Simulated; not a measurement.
Computed results, one entry a study.

## Core levels around N-V-N in C (Fd-3m)

The cell holds 63 atoms: 61 C and 2 N. Cell: a = 7.120 Å, b = 7.120 Å, c = 7.120 Å, α = 90.0°, β = 90.0°, γ = 90.0°. It derives from C (space group Fd-3m). Nearest the centre at fractional (0.500, 0.500, 0.500): C60 at 1.63 Å, C38 at 1.63 Å, N23 at 1.69 Å, N16 at 1.69 Å, C57 at 2.44 Å, C34 at 2.44 Å, C59 at 2.50 Å, C51 at 2.50 Å.

| Quantity | Value |
| --- | --- |
| method | plane-wave PAW DFT, r2SCAN; core-level binding energies by total-energy differences with a full core hole, atom by atom |
| program | unnamed code |
| settings | cutoff 500 eV, 1×1×1 k-mesh, smearing width 0.01 eV, host energy dense -251.556 eV/atom, host miss at planned k 0.0976385 eV/atom, planned k 1x1x1 Gamma-centred, labelled N_a: 15, C_b: 0, C_c: 59, N_d: 22, C_e: 56, C_f: 58, C_g: 31, PAW set soft 2, cell from the host's, relaxed in a run of its own |
| cost | 1 run, 12 min in all on 4 threads of Arm Neoverse V1, shared host (the runs of this entry) |
| notes | One k-point samples the zone, so gaps and level spacings can miss the band edges. Keep in mind: sampling at the zone centre alone can move energies of charged and open-shell states by tenths of an eV or more in cells of this size; the images are only 7.1 Å apart; r2SCAN makes the gap too small and tends to spread out bound carriers. |
| shift of C 1s on C60, 1.6 Å from the centre | -2.01 eV |
| shift of C 1s on C59, 2.5 Å from the centre | -0.13 eV |
| shift of C 1s on C57, 2.4 Å from the centre | -0.02 eV |
| shift of C 1s on C32, 2.9 Å from the centre | -0.01 eV |

The largest shift is -2.01 eV, on C60: a lower binding energy, as for an atom that has gained charge or whose hole is screened by the defect's electrons. Total-energy differences hold the final-state screening. The far atom is only some ångströms off, so it stands for the bulk roughly; holes see their images.

[Hosts, paths, dates, database ids (printed as entryN), source tags and the programs' standing remarks are cut or masked in the printed files.]
